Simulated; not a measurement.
# Al(111) / 5.0 Å / 5 layers Pd(111) / 4.5 Å / Al(111): current against voltage

Aim: the current through Al(111) / 5.0 Å / 5 layers Pd(111) / 4.5 Å / Al(111) against voltage, with the density solved under bias.

Main program and level: unnamed code; plane-wave DFT, PBE, PAW files; density and current solved under bias between two reservoirs (Landauer), atoms on ideal sites; PAW set soft_1.

### 1. The starting structure

The cell holds 27 atoms: 22 Al and 5 Pd. Its edges and angles: a = 2.862 Å, b = 2.862 Å, c = 78.537 Å, α = 90.0°, β = 90.0°, γ = 120.0°. It derives from Al and Pd. Regions: left lead, 11 atoms (11 Al); right lead, 11 atoms (11 Al); film, 5 atoms (5 Pd). Vacuum lies along c.

### 2. With a voltage probe of 25 meV

The density is solved on a 8×8 mesh with one point along the slab's normal, since vacuum closes the cell; the transmission takes a finer 14×14 mesh, because tunnelling weighs small parts of the zone. The current is taken at 300 K, and the energy step of 0.036 eV resolves that Fermi function; the density is filled with the wider smearing of 0.1 eV, which the coarser mesh needs. The outer part of each lead acts as a reservoir. The middle film gets a voltage probe: a level width of 0.025 eV and a Fermi level of its own, at which no net current enters it.

File input.yaml:

```yaml
crystal:
  lattice:
    - [2.862347037, 0.0, 0.0]
    - [-1.4311735185, 2.4788652485, 0.0]
    - [0.0, 0.0, 78.5367445709]
  atoms:
    - { symbol: Al, position: [0.0, 0.0, 0.0891302541] }
    - { symbol: Al, position: [0.3333333333, 0.6666666667, 0.1188882557] }
    - { symbol: Al, position: [0.6666666667, 0.3333333333, 0.1486462573] }
    - { symbol: Al, position: [0.0, 0.0, 0.1784042588] }
    - { symbol: Al, position: [0.3333333333, 0.6666666667, 0.2081622604] }
    - { symbol: Al, position: [0.6666666667, 0.3333333333, 0.237920262] }
    - { symbol: Al, position: [0.0, 0.0, 0.2676782636] }
    - { symbol: Al, position: [0.3333333333, 0.6666666667, 0.2974362652] }
    - { symbol: Al, position: [0.6666666667, 0.3333333333, 0.3271942668] }
    - { symbol: Al, position: [0.0, 0.0, 0.3569522683] }
    - { symbol: Al, position: [0.3333333333, 0.6666666667, 0.3867102699] }
    - { symbol: Pd, position: [0.6666666667, 0.3333333333, 0.4503747371] }
    - { symbol: Pd, position: [0.0, 0.0, 0.4767789802] }
    - { symbol: Pd, position: [0.3333333333, 0.6666666667, 0.5031832234] }
    - { symbol: Pd, position: [0.6666666667, 0.3333333333, 0.5295874665] }
    - { symbol: Pd, position: [0.0, 0.0, 0.5559917096] }
    - { symbol: Al, position: [0.0, 0.0, 0.6132897301] }
    - { symbol: Al, position: [0.3333333333, 0.6666666667, 0.6430477317] }
    - { symbol: Al, position: [0.6666666667, 0.3333333333, 0.6728057332] }
    - { symbol: Al, position: [0.0, 0.0, 0.7025637348] }
    - { symbol: Al, position: [0.3333333333, 0.6666666667, 0.7323217364] }
    - { symbol: Al, position: [0.6666666667, 0.3333333333, 0.762079738] }
    - { symbol: Al, position: [0.0, 0.0, 0.7918377396] }
    - { symbol: Al, position: [0.3333333333, 0.6666666667, 0.8215957412] }
    - { symbol: Al, position: [0.6666666667, 0.3333333333, 0.8513537427] }
    - { symbol: Al, position: [0.0, 0.0, 0.8811117443] }
    - { symbol: Al, position: [0.3333333333, 0.6666666667, 0.9108697459] }
kpoints:
  mp_grid: { grid: [8, 8, 1] }
hamiltonian:
  xc: pbe
  pseudopotentials: { kind: paw, paw: { folder: soft_1 } }
scf:
  occupations: { method: fermi_dirac, width: 0.1 }
  max_iter: 80
output:
  current_voltage:
    leads: [[4, 5], [20, 21]]
    bias: [0.5]
    kmesh: [14, 14]
    de: 0.036
    electrode_ends: [10, 16]
    voltage_probe: { sites: [11, 15], broadening: 0.025 }
  write_potential: true
  write_density: true
  volumetric_format: npy
```

Run with:

```
dft run input.yaml --threads 4 --pin off --max-ram 15360MiB --backend cpu --events-out ev --progress --plain --runs-dir out
```

Numbers of over 12 decimals in the logs are rounded to 6 here.

The log of the run:

```text
Engine: dft, x86_64-unknown-linux-gnu
Pseudopotentials: kind: paw
Pseudopotential: Al, paw, valence charge 3, recommended cutoff 420 eV (normal), soft_1/Al.paw
Pseudopotential: Pd, paw, valence charge 18, recommended cutoff 420 eV (normal), soft_1/Pd.paw
Functional definition: PBE
  parameter kappa = 0.804
  parameter beta = 0.066725
  exchange = pbe_x(kappa = kappa, mu = beta*pi^2/3)
  correlation = pbe_c(beta = beta)
Crystal: 27 atoms, lattice volume = 557.247 Å³
Basis set: ecut = 420 eV, 10919 PW (Γ)
Bands: 105, of which v1, the nominal top of the filled ones, is band 78 counted from 1 (77 counted from 0)
Symmetry: 6 space group operations
Space group: P3m1 (ITA 156), of the structure as read, at distance tolerance 8.2e-5 Å
k-points: 10 of 64 (time reversal used)
Non-local potential: Al, projectors of the file, l = 0: 2, l = 1: 2, l = 2: 1
Non-local potential: Pd, projectors of the file, l = 0: 2, l = 1: 2, l = 2: 2, l = 3: 1
PAW form: soft (Blöchl's): semilocal exchange-correlation on the pseudo side does not see the compensation charge
PAW one-centre angular grid: Al, 110 points (default); XC on 64 Gauss nodes
PAW one-centre angular grid: Pd, 590 points (default); XC on 64 Gauss nodes
Initial wavefunctions: pseudopotential atomic-orbital guess
Functional: x = pbe(κ = 0.804, μ = 0.219515), c = pbe(β = 0.066725)
SCF iter   1: F=—  HF=-46735.520924 eV  |F-HF|=—  |Δ(HF+E_count)|=         —  Δρ=2.27e-1  dr2=3.20e4  ethr=3.10e-3  ⟨swp⟩=13.9  Hψ=6830  notcnv=0  defer=9
preconditioner: auto → LDOS  [metal: Δε(μ)=0.001 eV  Ē_g=5.970 eV  σ=0.100 eV  W_gap=0.00  n_scr=54 (ndim 8)  ℏωp=16.9 eV  f_vac=0.145  D(μ)=21.99/eV (n_scr^D=192)  β→1.0]
SCF iter   2: F=—  HF=-46700.475929 eV  |F-HF|=—  |Δ(HF+E_count)|=    3.50e1  Δρ=1.14e-1  dr2=1.09e2  ethr=3.10e-3  ⟨swp⟩=8.2  Hψ=3747  notcnv=0  defer=33
SCF iter   3: F=—  HF=-46687.488452 eV  |F-HF|=—  |Δ(HF+E_count)|=    1.30e1  Δρ=2.05e-2  dr2=1.93e2  ethr=3.10e-3  ⟨swp⟩=8.2  Hψ=3730  notcnv=0  defer=68
SCF iter   4: F=—  HF=-46686.946561 eV  |F-HF|=—  |Δ(HF+E_count)|=   5.42e-1  Δρ=1.74e-2  dr2=9.27e0  ethr=3.10e-3  ⟨swp⟩=4.1  Hψ=2064  notcnv=0  defer=70
SCF iter   5: F=—  HF=-46686.937130 eV  |F-HF|=—  |Δ(HF+E_count)|=   9.43e-3  Δρ=5.77e-3  dr2=1.27e0  ethr=3.10e-3  ⟨swp⟩=2.6  Hψ=1344  notcnv=0  defer=68
SCF iter   6: F=—  HF=-46686.891232 eV  |F-HF|=—  |Δ(HF+E_count)|=   4.59e-2  Δρ=2.55e-3  dr2=2.44e-1  ethr=8.17e-4  ⟨swp⟩=3.5  Hψ=1623  notcnv=0  defer=72
SCF iter   7: F=—  HF=-46686.888466 eV  |F-HF|=—  |Δ(HF+E_count)|=   2.77e-3  Δρ=1.45e-3  dr2=4.05e-2  ethr=1.57e-4  ⟨swp⟩=1.8  Hψ=1079  notcnv=0  defer=72
SCF iter   8: F=—  HF=-46686.887412 eV  |F-HF|=—  |Δ(HF+E_count)|=   1.05e-3  Δρ=6.05e-4  dr2=5.67e-3  ethr=2.60e-5  ⟨swp⟩=2.1  Hψ=1349  notcnv=0  defer=73
SCF iter   9: F=—  HF=-46686.887135 eV  |F-HF|=—  |Δ(HF+E_count)|=   2.77e-4  Δρ=3.60e-4  dr2=2.42e-3  ethr=3.63e-6  ⟨swp⟩=2.1  Hψ=1343  notcnv=0  defer=73
SCF iter  10: F=—  HF=-46686.887034 eV  |F-HF|=—  |Δ(HF+E_count)|=   1.02e-4  Δρ=1.26e-4  dr2=2.70e-4  ethr=1.55e-6  ⟨swp⟩=1.6  Hψ=1084  notcnv=0  defer=73
SCF iter  11: F=—  HF=-46686.887042 eV  |F-HF|=—  |Δ(HF+E_count)|=   8.22e-6  Δρ=2.94e-5  dr2=2.89e-5  ethr=1.73e-7  ⟨swp⟩=2.1  Hψ=1504  notcnv=0  defer=73
SCF iter  12: F=—  HF=-46686.887219 eV  |F-HF|=—  |Δ(HF+E_count)|=   1.77e-4  Δρ=1.97e-5  dr2=3.78e-6  ethr=1.85e-8  ⟨swp⟩=2.2  Hψ=1543  notcnv=0  defer=73
SCF iter  13: F=—  HF=-46686.887218 eV  |F-HF|=—  |Δ(HF+E_count)|=   5.11e-7  Δρ=7.44e-6  dr2=4.90e-7  ethr=2.42e-9  ⟨swp⟩=2.3  Hψ=1432  notcnv=0  defer=73
SCF iter  14: F=—  HF=-46686.887218 eV  |F-HF|=—  |Δ(HF+E_count)|=   6.13e-8  Δρ=2.79e-6  dr2=1.19e-7  ethr=6.41e-11  ⟨swp⟩=41.2  Hψ=6342  notcnv=0
SCF iter  15: F=-46686.887218 eV  HF=-46686.887218 eV  |F-HF|=2.94e-8  |Δ(HF+E_count)|=   1.21e-8  Δρ=1.47e-6  dr2=3.09e-8  ethr=6.41e-11  ⟨swp⟩=11.0  Hψ=2187  notcnv=0
SCF 1 converged in 15 iterations: F = -46686.887218 eV  dr2 = 3.09e-8
  greatest PAW one-centre occupation: 0.999 electrons in one spin orbital (limit 2), on the Pd atom at site 12 (counted from 0), in its partial waves of l = 0
bias +0 V, iteration  1: dr2 2.74e-1 eV, mean Fermi level 6.8479 eV
bias +0 V, iteration  2: dr2 1.67e-2 eV, mean Fermi level 6.8487 eV
bias +0 V, iteration  3: dr2 8.71e-4 eV, mean Fermi level 6.8500 eV
bias +0 V, iteration  4: dr2 4.46e-5 eV, mean Fermi level 6.8499 eV
bias +0 V, iteration  5: dr2 1.65e-5 eV, mean Fermi level 6.8498 eV
bias +0 V, iteration  6: dr2 1.21e-6 eV, mean Fermi level 6.8498 eV
bias +0 V, iteration  7: dr2 1.06e-7 eV, mean Fermi level 6.8498 eV
bias +0 V, iteration  8: dr2 2.53e-8 eV, mean Fermi level 6.8498 eV
transmission: 120 of 1176 steps passed
transmission: 242 of 1176 steps passed
[...]
transmission: 1176 of 1176 steps passed
bias +0.5 V, iteration  1: dr2 1.80e2 eV, mean Fermi level 6.9193 eV
bias +0.5 V, iteration  2: dr2 1.05e1 eV, mean Fermi level 6.8854 eV
bias +0.5 V, iteration  3: dr2 3.72e-2 eV, mean Fermi level 6.8668 eV
bias +0.5 V, iteration  4: dr2 2.49e-3 eV, mean Fermi level 6.8695 eV
bias +0.5 V, iteration  5: dr2 8.38e-5 eV, mean Fermi level 6.8696 eV
bias +0.5 V, iteration  6: dr2 1.30e-5 eV, mean Fermi level 6.8699 eV
bias +0.5 V, iteration  7: dr2 3.84e-6 eV, mean Fermi level 6.8699 eV
bias +0.5 V, iteration  8: dr2 2.77e-7 eV, mean Fermi level 6.8699 eV
bias +0.5 V, iteration  9: dr2 9.02e-8 eV, mean Fermi level 6.8699 eV
transmission: 120 of 1176 steps passed
transmission: 242 of 1176 steps passed
[...]
transmission: 1176 of 1176 steps passed
bias +0.5 V, iteration  1: dr2 1.95e0 eV, mean Fermi level 6.8866 eV
bias +0.5 V, iteration  2: dr2 2.86e-2 eV, mean Fermi level 6.8751 eV
bias +0.5 V, iteration  3: dr2 2.41e-3 eV, mean Fermi level 6.8749 eV
bias +0.5 V, iteration  4: dr2 1.08e-4 eV, mean Fermi level 6.8745 eV
bias +0.5 V, iteration  5: dr2 4.19e-6 eV, mean Fermi level 6.8744 eV
bias +0.5 V, iteration  6: dr2 3.16e-7 eV, mean Fermi level 6.8745 eV
bias +0.5 V, iteration  7: dr2 3.12e-7 eV, mean Fermi level 6.8745 eV
bias +0.5 V, iteration  8: dr2 1.70e-8 eV, mean Fermi level 6.8745 eV
transmission: 120 of 1176 steps passed
transmission: 242 of 1176 steps passed
[...]
transmission: 1176 of 1176 steps passed
bias +0.5 V, iteration  1: dr2 4.62e-1 eV, mean Fermi level 6.8664 eV
bias +0.5 V, iteration  2: dr2 8.31e-3 eV, mean Fermi level 6.8718 eV
bias +0.5 V, iteration  3: dr2 7.38e-4 eV, mean Fermi level 6.8720 eV
bias +0.5 V, iteration  4: dr2 3.97e-5 eV, mean Fermi level 6.8722 eV
bias +0.5 V, iteration  5: dr2 1.10e-6 eV, mean Fermi level 6.8723 eV
bias +0.5 V, iteration  6: dr2 1.41e-7 eV, mean Fermi level 6.8722 eV
bias +0.5 V, iteration  7: dr2 4.66e-8 eV, mean Fermi level 6.8722 eV
transmission: 120 of 1176 steps passed
transmission: 242 of 1176 steps passed
[...]
transmission: 1176 of 1176 steps passed
WARN: The output density's exchange-correlation potential varies sharply where the density is thin. Do not read a vacuum level from v_tot or v_xc, or from such a field of the output density. On a cell that repeats whose density bears no net charge and no dipole along the vacuum's axis use v_es (v_loc + v_h of the components); under efield.dipole_correction with no amplitude use v_es + v_field, which holds any externa [...]
SCF converged after 15 iterations
Free energy (F): -46686.887218 eV
Harris-Foulkes:  -46686.887218 eV  (|F-HF|=2.94e-8)
Internal energy: -46686.259522 eV  (E = F + TS)
E sigma→0 (E₀):  -46686.573370 eV
Entropy (-TS):   -0.627696 eV (-23.248 meV/atom)
Fermi energy:    6.838534 eV
--- Per-component energies (eV) ---
  E_band       = -1665.871924
  E_kinetic    = 2730.254246
  E_local      = -859927.030186  (includes V_loc(G=0)·N_el)
  E_nonlocal   = 2074.952088
  E_hartree    = 428588.075306
  E_xc         = -1514.859481
  E_vxc        = -1508.280104  (∫ρ·V_xc dr)
  E_paw        = -29382.107684  (= ΣΔE_a)
  E_vpaw       = -2211.928990  (= ΣTr[D̂ρ^β])
  E_aug_tail   = 0.001110  (compensation charges beyond the density's cutoff)
  E_ewald      = 410744.455080
  E_smearing   = -0.627696  (= −TS)
  E_closure    = 0.000000  (closes the sum)
  Σ components = -46686.887218   (vs F -46686.887218, Δ=0.00e0)
--- Band table (eV; the first three rows and the last of 10) ---
  k-point 0: bands = [... 74 lower, 6.4639, 6.5110, 6.6043, 6.9246, 6.9246, 7.5253, 7.8154, 8.1469, ... 23 higher]
  k-point 1: bands = [... 74 lower, 6.4942, 6.8236, 6.9109, 6.9599, 7.3081, 8.1093, 8.2268, 8.8618, ... 23 higher]
  k-point 2: bands = [... 74 lower, 6.9352, 7.0399, 7.7630, 7.8040, 8.4944, 8.6387, 8.7576, 9.0626, ... 23 higher]
  k-point 9: bands = [... 74 lower, 6.0233, 6.0548, 6.2183, 6.2201, 6.3101, 6.3107, 6.3608, 6.3856, ... 23 higher]
--- Current–voltage curve ---
  leads      : [4, 5] from 7.00 to 30.37 and [20, 21] from 48.17 to 71.54 Å, reservoirs outside 21.87 and 56.66
  electrodes : end at 30.37 and 48.17 Å
  density    : 147 bands, filled at a thermal energy of 1.000e-1 eV; current at 300 K
  bias (V)   current (A)   every other point   every other energy   edges, levels   drop (V)   electrons moved   misfit (meV)   iterations
        +0      0.0000e0            0.0000e0             0.0000e0        0.0000e0     +0.000            0.00e0           12.5   8
      +0.5     1.7553e-6           1.8095e-6            1.7444e-6      5.5310e-11     +0.486           6.40e-3           13.6   24
  At 0 V the conductance is 3.1837e-6 S, 4.4871e13 S/m².
```

The job ended after 3.6 min (4 threads of Intel Xeon Platinum 8488C (Sapphire Rapids), shared host; peak memory 2.2 GiB; 13 min of CPU time).

In the SCF lines HF is the Harris–Foulkes energy and dr2 the Hartree energy of the density residual, in eV; the loop may stop once dr2 is under the threshold and the program's other checks hold. Hψ counts applications of the Hamiltonian.

Numbers from this step:

* free energy: -46686.8872 eV
* energy at zero smearing: -46686.5734 eV
* Fermi energy: 6.839 eV
* conductance at 0 V: 4.49e13 S/m²
* conductance at 0 V per cell: 0.04109 G₀
* current at 0.5 V: 1.76e-6 A
* voltage drop at 0.5 V: 0.4856 V
* cell area: 7.095 Å²
* I/V at the lowest positive bias, per cell: 0.04531 G₀

Cell area 7.095 Å². Table of current through one cell, I by bias:

| bias (V) | current through one cell, I (μA) |
| --- | --- |
| 0.000 | 0 |
| 0.500 | 1.76 |

Curves for up to five of the biases; the window between the two Fermi levels is ±V/2. The transmission per spin, zone mean by energy, zero at the mean Fermi level; read off at these points:

| energy (eV) | 0 V | 0.5 V |
| --- | --- | --- |
| -0.540 | - | 0.0149 |
| -0.504 | - | 0.0121 |
| -0.432 | - | 0.0123 |
| -0.396 | - | 0.0173 |
| -0.324 | - | 0.0339 |
| -0.288 | 0.0147 | 0.0273 |
| -0.216 | 0.0327 | 0.0226 |
| -0.180 | 0.0344 | 0.0237 |
| -0.144 | 0.0272 | 0.0221 |
| -0.072 | 0.0249 | 0.0194 |
| -0.036 | 0.0251 | 0.0178 |
| 0.000 | 0.0223 | 0.0179 |
| 0.036 | 0.0199 | 0.0209 |
| 0.072 | 0.0200 | 0.0284 |
| 0.144 | 0.0205 | 0.0442 |
| 0.180 | 0.0247 | 0.0405 |
| 0.216 | 0.0350 | 0.0386 |
| 0.288 | 0.0462 | 0.0363 |
| 0.324 | - | 0.0358 |
| 0.396 | - | 0.0349 |
| 0.432 | - | 0.0350 |
| 0.504 | - | 0.0315 |
| 0.540 | - | 0.0285 |

Table of open channels of the leads at 0 V, zone mean by energy, zero at the Fermi level:

| energy (eV) | channels left | channels right |
| --- | --- | --- |
| -0.288 | 1.20 | 1.20 |
| -0.252 | 1.26 | 1.26 |
| -0.216 | 1.26 | 1.26 |
| -0.180 | 1.26 | 1.26 |
| -0.144 | 1.29 | 1.29 |
| -0.108 | 1.35 | 1.35 |
| -0.072 | 1.35 | 1.35 |
| -0.036 | 1.44 | 1.44 |
| 0.000 | 1.38 | 1.38 |
| 0.036 | 1.38 | 1.38 |
| 0.072 | 1.38 | 1.38 |
| 0.108 | 1.32 | 1.32 |
| 0.144 | 1.35 | 1.35 |
| 0.180 | 1.41 | 1.41 |
| 0.216 | 1.38 | 1.38 |
| 0.252 | 1.44 | 1.44 |
| 0.288 | 1.44 | 1.44 |

Table of Hartree potential energy less that at 0 V, planar mean, 0.5 V by z:

| z (Å) | Hartree potential energy less that at 0 V, planar mean, 0.5 V (eV) |
| --- | --- |
| 0.0 | 0.00908 |
| 2.5 | 0.133 |
| 5.0 | 0.249 |
| 7.5 | 0.272 |
| 10.0 | 0.272 |
| 12.5 | 0.270 |
| 15.0 | 0.269 |
| 17.5 | 0.269 |
| 20.0 | 0.267 |
| 22.5 | 0.267 |
| 25.0 | 0.267 |
| 27.5 | 0.267 |
| 30.0 | 0.266 |
| 32.5 | 0.134 |
| 35.0 | -0.114 |
| 37.5 | -0.113 |
| 40.0 | -0.112 |
| 42.5 | -0.114 |
| 45.0 | -0.111 |
| 47.5 | -0.220 |
| 50.0 | -0.220 |
| 52.5 | -0.220 |
| 55.0 | -0.219 |
| 57.5 | -0.217 |
| 60.0 | -0.218 |
| 62.5 | -0.224 |
| 65.0 | -0.230 |
| 67.5 | -0.226 |
| 70.0 | -0.224 |
| 72.5 | -0.231 |
| 75.0 | -0.163 |
| 77.5 | -0.0423 |

The biased cycles converged, and the potential of a lead differs from one period to the next by at most 14 meV, within some hundredths of an eV as wanted.

By hand: at 0.5 V the transmission averages 0.0274 per spin between −V/2 and V/2, so I ≈ G0 T V = 7.748×10⁻⁵ S × 0.0274 × 0.5 V = 1.1e-6 A, against 1.8e-6 A from the program's sum. The listed transmission is the coherent part alone; the rest of the current passes by way of the voltage probe.

(Part 1 of 2 ends here.)

[Logs are printed without paths, hosts, clocks, repeated set-up lines and the standing remarks that a program may print on its own settings, such as how far it seeks lower states.]

[Hosts, paths, dates, database ids (printed as entryN), source tags and the programs' standing remarks are cut or masked in the printed files.]
